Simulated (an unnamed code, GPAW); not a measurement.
# Work function of a 11-layer slab of Au(110) at several levels, part 2 of 3

How far do functional and basis move the work function of a 11-layer slab of Au(110)?

GPAW 26.7.0 and the unnamed code; unnamed-code plane waves; slab in vacuum with a dipole correction, relaxation (the session's first sound run).

So far, upper work function (eV): step 2 (relaxing the atoms) 4.97.

**3. Plane waves, PBE**

The work function is the vacuum plateau of the electrostatic potential less the Fermi level; a dipole layer lets the two faces have plateaus of their own.

This step: GPAW, PAW setups; slab in vacuum (GPAW 26.7.0).

Contents of run.py:

```python
import json
import numpy as np
from ase import Atoms
from gpaw import GPAW, PW

slab = Atoms(
    ['Au', 'Au', 'Au', 'Au', 'Au', 'Au', 'Au', 'Au', 'Au', 'Au', 'Au'],
    positions=[
        [0.00000, 0.00000, 9.00000],
        [2.04000, 1.44250, 10.44250],
        [0.00000, 0.00000, 11.88500],
        [2.04000, 1.44250, 13.32749],
        [0.00000, 0.00000, 14.76999],
        [2.04000, 1.44250, 16.31447],
        [0.00000, 0.00000, 17.81367],
        [2.04000, 1.44250, 19.34056],
        [0.00000, 0.00000, 20.82613],
        [2.04000, 1.44250, 22.41494],
        [0.00000, 0.00000, 23.77284]],
    cell=[[4.08, 0.0, 0.0], [0.0, 2.885, 0.0], [0.0, 0.0, 32.42498]],
    pbc=[True, True, False])

slab.calc = GPAW(mode=PW(400), xc='PBE', kpts={'size': (8, 11, 1), 'gamma': True},
                 occupations={'name': 'fermi-dirac', 'width': 0.1}, nbands='160%',
                 convergence={'density': 1e-05}, maxiter=200,
                 poissonsolver={'dipolelayer': 'xy'},
                 symmetry={'tolerance': 1e-3}, txt='slab.txt')
result = {}
energy = slab.get_potential_energy()
fermi = slab.calc.get_fermi_level()
v = slab.calc.get_electrostatic_potential().mean((0, 1)) - fermi
n = slab.calc.get_pseudo_density().mean((0, 1))
L = slab.cell[2, 2]
z = np.arange(len(v)) * L / len(v)
low, high = slab.positions[:, 2].min(), slab.positions[:, 2].max()
below, above = np.interp([low - 6.8, high + 6.8], z, v)
slopes = [np.interp(x, z, np.gradient(v, z)) for x in (low - 6.8, high + 6.8)]
eps = np.array([[slab.calc.get_eigenvalues(k, s) for k in range(len(slab.calc.get_ibz_k_points()))]
                for s in range(slab.calc.get_number_of_spins())]) - fermi
top, bottom = eps[eps < 0].max(), eps[eps > 0].min()
dipole = slab.get_dipole_moment()[2]
print(f'energy {energy:.4f} eV, Fermi level {fermi:.4f} eV, dipole {dipole:.5f} e A')
print(f'potential 6.8 A off the faces, from the Fermi level: lower {below:.4f} eV, upper {above:.4f} eV')
print(f'slope of the potential there: lower {slopes[0]:.5f}, upper {slopes[1]:.5f} eV/A')
print(f'nearest levels on the mesh: {top:.4f} and {bottom:.4f} eV')
print('magnetic moment', round(slab.get_magnetic_moment(), 3))
result.update(energy=energy, fermi=fermi, dipole=dipole, below=below, above=above, slopes=slopes, edges=[top, bottom],
              z=z.tolist(), v=v.tolist(), n=n.tolist(), positions=slab.positions.tolist(),
              forces=slab.get_forces(apply_constraint=False).tolist(), moments=slab.get_magnetic_moments().tolist())
json.dump(result, open('result.json', 'w'))
```

Run with:

```
> OMP_NUM_THREADS=1 OPENBLAS_NUM_THREADS=1 python run.py
```

What it wrote:

```text
energy -32.9745 eV, Fermi level 2.3124 eV, dipole -0.00312 e A
potential 6.8 A off the faces, from the Fermi level: lower 4.9313 eV, upper 4.9642 eV
slope of the potential there: lower 0.00002, upper -0.00003 eV/A
nearest levels on the mesh: -0.0060 and 0.0239 eV
magnetic moment 0.0
```

Numbers from this step:

```yaml
dipole_along_the_normal: -0.003119 e·Å
levels_nearest_the_fermi_level_on_the_mesh: -0.005978, 0.02393 eV from the Fermi level
upper_work_function: 4.964 eV
lower_work_function: 4.931 eV
```

The electrostatic potential energy of an electron (without an applied field's), less the Fermi level, planar mean oscillates, so the rows of the table below give means over windows of 1.51 Å about each position, cut where the curve ends. Its maxima inside the range that stand out by 2 % of the span (Å: eV): 9.7: -5.98, 11.1: -6.41, 12.6: -6.47, 14.1: -6.39, 15.6: -4.88, 17.1: -5.46, 18.6: -5.07, 20.1: -5.62, 21.6: -4.22, 23.1: -7.26. Its minima: 9.0: -12.7, 10.5: -13.5, 11.9: -13.7, 13.3: -13.7, 14.8: -13.5, 16.3: -13.4, 17.8: -13.4, 19.3: -13.4, 20.9: -13.2, 22.5: -13.4, 23.8: -12.9.

Table of electrostatic potential energy of an electron (without an applied field's), less the Fermi level, planar mean by z; means over each step:

z (Å), electrostatic potential energy of an electron (without an applied field's), less the Fermi level, planar mean (eV) and a bar from the least value:
```
     0.76        4.9 ##############################
     2.27        4.9 ##############################
     3.78        4.9 ##############################
     5.29        4.9 ##############################
     6.80        4.8 ##############################
     8.31       -2.8 ###############
     9.82       -9.7 #
    11.33      -10.1 
    12.84      -10.1 
    14.35       -9.9 
    15.86       -9.0 ##
    17.37       -9.4 #
    18.88       -9.1 ##
    20.39       -9.4 #
    21.90       -8.6 ###
    23.41      -10.0 
    24.92        1.8 ########################
    26.43        4.9 ##############################
    27.94        5.0 ##############################
    29.45        5.0 ##############################
    30.96        5.0 ##############################
```

The pseudo valence density, planar mean oscillates, so the rows of the table below give means over windows of 1 Å about each position, cut where the curve ends. Its maxima inside the range that stand out by 2 % of the span (Å: e/Å³): 9.1: 0.808, 10.4: 0.838, 11.9: 0.852, 13.4: 0.837, 14.7: 0.832, 16.2: 0.810, 17.7: 0.819, 19.2: 0.812, 20.8: 0.823, 22.5: 0.839, 23.8: 0.824. Its minima: 9.7: 0.489, 11.2: 0.493, 12.5: 0.492, 14.1: 0.487, 15.6: 0.437, 17.1: 0.458, 18.6: 0.445, 20.1: 0.465, 21.6: 0.416, 23.1: 0.536.

The pseudo valence density, planar mean by z; means over each step:

z (Å), pseudo valence density, planar mean (e/Å³) and a bar:
```
        5      0.000 
        6      0.001 
        7      0.009 
        8      0.158 #######
        9      0.655 ############################
       10      0.627 ###########################
       11      0.602 ##########################
       12      0.698 ##############################
       13      0.657 ############################
       14      0.586 #########################
       15      0.660 ############################
       16      0.631 ###########################
       17      0.553 ########################
       18      0.669 #############################
       19      0.629 ###########################
       20      0.563 ########################
       21      0.660 ############################
       22      0.594 ##########################
       23      0.638 ###########################
       24      0.595 ##########################
       25      0.089 ####
       26      0.005 
       27      0.000 
       28      0.000
```

Force by atom:

```
atom  x (eV/Å)  y (eV/Å)  z (eV/Å)   size
 Au1     0.000     0.000    -0.153  0.153
 Au2     0.000     0.000    -0.711  0.711
 Au3     0.000     0.000     0.000  0.000
 Au4     0.000     0.000     0.234  0.234
 Au5     0.000     0.000     0.483  0.483
 Au6     0.000     0.000     0.000  0.000
 Au7     0.000     0.000     0.003  0.003
 Au8     0.000     0.000     0.001  0.001
 Au9     0.000     0.000     0.015  0.015
Au10     0.000     0.000    -0.015  0.015
Au11     0.000     0.000     0.145  0.145
```

The potential is flat to 2.9e-5 eV/Å where it is read, so the vacuum is wide enough. The geometry is the other program's minimum; here the largest force on a free atom is 0.15 eV/Å.

**4. Self-consistent run: xc = "RPBE"**

The same geometry under RPBE, to see how far the functional moves the levels against the vacuum.

run.py: that of step 3 with these lines changed.

```diff
@@ -22,3 +22,3 @@
 
-slab.calc = GPAW(mode=PW(400), xc='PBE', kpts={'size': (8, 11, 1), 'gamma': True},
+slab.calc = GPAW(mode=PW(400), xc='RPBE', kpts={'size': (8, 11, 1), 'gamma': True},
                  occupations={'name': 'fermi-dirac', 'width': 0.1}, nbands='160%',
```

What it wrote:

```text
energy -26.8167 eV, Fermi level 2.4589 eV, dipole -0.00305 e A
potential 6.8 A off the faces, from the Fermi level: lower 4.7529 eV, upper 4.7846 eV
slope of the potential there: lower 0.00001, upper -0.00001 eV/A
nearest levels on the mesh: -0.0195 and 0.0014 eV
magnetic moment 0.0
```

This step gave:

```yaml
dipole_along_the_normal: -0.003045 e·Å
levels_nearest_the_fermi_level_on_the_mesh: -0.01948, 0.001417 eV from the Fermi level
upper_work_function: 4.785 eV
lower_work_function: 4.753 eV
```

The electrostatic potential energy of an electron (without an applied field's), less the Fermi level, planar mean oscillates, so the rows of the table below give means over windows of 1.51 Å about each position, cut where the curve ends. Its maxima inside the range that stand out by 2 % of the span (Å: eV): 9.7: -6.11, 11.1: -6.53, 12.6: -6.58, 14.1: -6.50, 15.6: -5.00, 17.1: -5.58, 18.6: -5.19, 20.1: -5.74, 21.6: -4.34, 23.1: -7.38. Its minima: 9.0: -12.8, 10.5: -13.6, 11.9: -13.8, 13.3: -13.8, 14.8: -13.5, 16.3: -13.5, 17.8: -13.5, 19.3: -13.5, 20.9: -13.3, 22.5: -13.5, 23.8: -13.0.

The electrostatic potential energy of an electron (without an applied field's), less the Fermi level, planar mean by z; means over each step:

```
z (Å)  electrostatic potential energy of an electron (without an applied field's), less the Fermi level, planar mean (eV)
 0.76                                                                                                                4.75
 2.27                                                                                                                4.75
 3.78                                                                                                                4.75
 5.29                                                                                                                4.75
 6.80                                                                                                                4.58
 8.31                                                                                                               -2.94
 9.82                                                                                                               -9.86
11.33                                                                                                               -10.2
12.84                                                                                                               -10.2
14.35                                                                                                               -10.0
15.86                                                                                                               -9.12
17.37                                                                                                               -9.46
18.88                                                                                                               -9.24
20.39                                                                                                               -9.50
21.90                                                                                                               -8.70
23.41                                                                                                               -10.1
24.92                                                                                                                1.60
26.43                                                                                                                4.73
27.94                                                                                                                4.78
29.45                                                                                                                4.78
30.96                                                                                                                4.78
```

The pseudo valence density, planar mean oscillates, so the rows of the table below give means over windows of 2 Å about each position, cut where the curve ends. Its maxima inside the range that stand out by 2 % of the span (Å: e/Å³): 9.1: 0.809, 10.4: 0.839, 11.9: 0.852, 13.4: 0.838, 14.7: 0.832, 16.2: 0.811, 17.7: 0.820, 19.2: 0.813, 20.8: 0.824, 22.5: 0.840, 23.8: 0.825. Its minima: 9.7: 0.489, 11.2: 0.492, 12.5: 0.492, 14.1: 0.486, 15.6: 0.436, 17.1: 0.457, 18.6: 0.444, 20.1: 0.464, 21.6: 0.415, 23.1: 0.535.

Pseudo valence density, planar mean against z; means over each step:

z (Å), pseudo valence density, planar mean (e/Å³) and a bar:
```
        4      0.000 
        6      0.001 
        8      0.238 ###########
       10      0.654 #############################
       12      0.618 ###########################
       14      0.678 ##############################
       16      0.599 ###########################
       18      0.591 ##########################
       20      0.659 #############################
       22      0.608 ###########################
       24      0.483 #####################
       26      0.011 
       28      0.000
```

Force by atom:

```csv
atom,x (eV/Å),y (eV/Å),z (eV/Å),size
Au1,0.000,0.000,-0.401,0.401
Au2,0.000,0.000,-0.746,0.746
Au3,0.000,0.000,0.000,0.000
Au4,0.000,0.000,0.240,0.240
Au5,0.000,0.000,0.497,0.497
Au6,0.000,0.000,-0.001,0.001
Au7,0.000,0.000,0.003,0.003
Au8,0.000,0.000,-0.001,0.001
Au9,0.000,0.000,0.016,0.016
Au10,0.000,0.000,0.000,0.000
Au11,0.000,0.000,0.391,0.391
```

The upper face's work function is 4.785 eV, against 4.964 eV in the first plane-wave PBE run at this geometry.

**5. OptPBE vdW: xc = "optPBE-vdW"**

The same geometry under optPBE-vdW, to see how far the functional moves the levels against the vacuum (the van der Waals functionals take revPBE setups).

run.py: that of step 4 with these lines changed.

```diff
@@ -22,3 +22,3 @@
 
-slab.calc = GPAW(mode=PW(400), xc='RPBE', kpts={'size': (8, 11, 1), 'gamma': True},
+slab.calc = GPAW(mode=PW(400), xc='optPBE-vdW', kpts={'size': (8, 11, 1), 'gamma': True},
                  occupations={'name': 'fermi-dirac', 'width': 0.1}, nbands='160%',
```

What it wrote:

```text
energy -211.3178 eV, Fermi level 2.2357 eV, dipole -0.00266 e A
potential 6.8 A off the faces, from the Fermi level: lower 5.1206 eV, upper 5.1465 eV
slope of the potential there: lower 0.00002, upper 0.00002 eV/A
nearest levels on the mesh: -0.0474 and 0.0105 eV
magnetic moment 0.0
```

This step gave:

| Property | Result |
| --- | --- |
| dipole along the normal | -0.002662 e·Å |
| levels nearest the Fermi level on the mesh | -0.04735, 0.01048 eV from the Fermi level |
| upper work function | 5.147 eV |
| lower work function | 5.121 eV |

The electrostatic potential energy of an electron (without an applied field's), less the Fermi level, planar mean oscillates, so the rows of the table below give means over windows of 1.51 Å about each position, cut where the curve ends. Its maxima inside the range that stand out by 2 % of the span (Å: eV): 9.7: -6.01, 11.1: -6.44, 12.6: -6.50, 14.1: -6.42, 15.6: -4.92, 17.1: -5.49, 18.6: -5.11, 20.1: -5.65, 21.6: -4.26, 23.1: -7.28. Its minima: 9.0: -12.6, 10.5: -13.5, 11.9: -13.7, 13.3: -13.7, 14.8: -13.5, 16.3: -13.4, 17.8: -13.4, 19.3: -13.4, 20.9: -13.3, 22.5: -13.4, 23.8: -12.9.

Electrostatic potential energy of an electron (without an applied field's), less the Fermi level, planar mean against z; means over each step:

```
z (Å)  electrostatic potential energy of an electron (without an applied field's), less the Fermi level, planar mean (eV)
 0.76                                                                                                                5.12
 2.27                                                                                                                5.12
 3.78                                                                                                                5.12
 5.29                                                                                                                5.12
 6.80                                                                                                                4.93
 8.31                                                                                                               -2.73
 9.82                                                                                                               -9.76
11.33                                                                                                               -10.1
12.84                                                                                                               -10.1
14.35                                                                                                               -9.95
15.86                                                                                                               -9.03
17.37                                                                                                               -9.37
18.88                                                                                                               -9.16
20.39                                                                                                               -9.42
21.90                                                                                                               -8.61
23.41                                                                                                               -9.95
24.92                                                                                                                1.85
26.43                                                                                                                5.08
27.94                                                                                                                5.15
29.45                                                                                                                5.15
30.96                                                                                                                5.15
```

The upper face's work function is 5.147 eV, against 4.964 eV in the first plane-wave PBE run at this geometry.

**6. Self-consistent run: xc = "LDA"**

The same geometry under LDA, to see how far the functional moves the levels against the vacuum.

run.py: that of step 5 with these lines changed.

```diff
@@ -22,3 +22,3 @@
 
-slab.calc = GPAW(mode=PW(400), xc='optPBE-vdW', kpts={'size': (8, 11, 1), 'gamma': True},
+slab.calc = GPAW(mode=PW(400), xc='LDA', kpts={'size': (8, 11, 1), 'gamma': True},
                  occupations={'name': 'fermi-dirac', 'width': 0.1}, nbands='160%',
```

What it wrote:

```text
energy -45.4119 eV, Fermi level 1.9065 eV, dipole -0.00331 e A
potential 6.8 A off the faces, from the Fermi level: lower 5.3405 eV, upper 5.3762 eV
slope of the potential there: lower 0.00006, upper 0.00001 eV/A
nearest levels on the mesh: -0.0092 and 0.0175 eV
magnetic moment 0.0
```

Numbers from this step:

- dipole along the normal: -0.003307 e·Å
- levels nearest the Fermi level on the mesh: -0.009163, 0.01751 eV from the Fermi level
- upper work function: 5.376 eV
- lower work function: 5.341 eV

The electrostatic potential energy of an electron (without an applied field's), less the Fermi level, planar mean oscillates, so the rows of the table below give means over windows of 1.51 Å about each position, cut where the curve ends. Its maxima inside the range that stand out by 2 % of the span (Å: eV): 9.7: -5.56, 11.1: -5.99, 12.6: -6.05, 14.1: -5.97, 15.6: -4.46, 17.1: -5.04, 18.6: -4.65, 20.1: -5.20, 21.6: -3.79, 23.1: -6.85. Its minima: 9.0: -12.3, 10.5: -13.1, 11.9: -13.3, 13.3: -13.3, 14.8: -13.1, 16.3: -13.0, 17.8: -13.0, 19.3: -13.0, 20.9: -12.9, 22.5: -13.0, 23.8: -12.5.

Electrostatic potential energy of an electron (without an applied field's), less the Fermi level, planar mean against z; means over each step:

| z (Å) | electrostatic potential energy of an electron (without an applied field's), less the Fermi level, planar mean (eV) |
| --- | --- |
| 0.76 | 5.34 |
| 2.27 | 5.34 |
| 3.78 | 5.34 |
| 5.29 | 5.34 |
| 6.80 | 5.18 |
| 8.31 | -2.39 |
| 9.82 | -9.35 |
| 11.33 | -9.69 |
| 12.84 | -9.70 |
| 14.35 | -9.54 |
| 15.86 | -8.61 |
| 17.37 | -8.95 |
| 18.88 | -8.73 |
| 20.39 | -8.99 |
| 21.90 | -8.17 |
| 23.41 | -9.56 |
| 24.92 | 2.19 |
| 26.43 | 5.33 |
| 27.94 | 5.38 |
| 29.45 | 5.38 |
| 30.96 | 5.38 |

The upper face's work function is 5.376 eV, against 4.964 eV in the first plane-wave PBE run at this geometry.

**7. Self-consistent run: xc = "vdW-DF2"**

The same geometry under vdW-DF2, to see how far the functional moves the levels against the vacuum (the van der Waals functionals take revPBE setups).

run.py: that of step 6 with these lines changed.

```diff
@@ -22,3 +22,3 @@
 
-slab.calc = GPAW(mode=PW(400), xc='LDA', kpts={'size': (8, 11, 1), 'gamma': True},
+slab.calc = GPAW(mode=PW(400), xc='vdW-DF2', kpts={'size': (8, 11, 1), 'gamma': True},
                  occupations={'name': 'fermi-dirac', 'width': 0.1}, nbands='160%',
```

What it wrote:

```text
energy -1795.1850 eV, Fermi level 2.2764 eV, dipole -0.00208 e A
potential 6.8 A off the faces, from the Fermi level: lower 5.3422 eV, upper 5.3592 eV
slope of the potential there: lower -0.00001, upper 0.00002 eV/A
nearest levels on the mesh: -0.0257 and 0.0261 eV
magnetic moment 0.0
```

Numbers from this step:

```yaml
dipole_along_the_normal: -0.002085 e·Å
levels_nearest_the_fermi_level_on_the_mesh: -0.02571, 0.02612 eV from the Fermi level
upper_work_function: 5.359 eV
lower_work_function: 5.342 eV
```

The upper face's work function is 5.359 eV, against 4.964 eV in the first plane-wave PBE run at this geometry.

(Part 2 of 3 ends here.)

[Logs are printed without paths, hosts, clocks, repeated set-up lines and the standing remarks that a program may print on its own settings, such as how far it seeks lower states.]

[Hosts, paths, dates, database ids (printed as entryN), source tags and the programs' standing remarks are cut or masked in the printed files.]
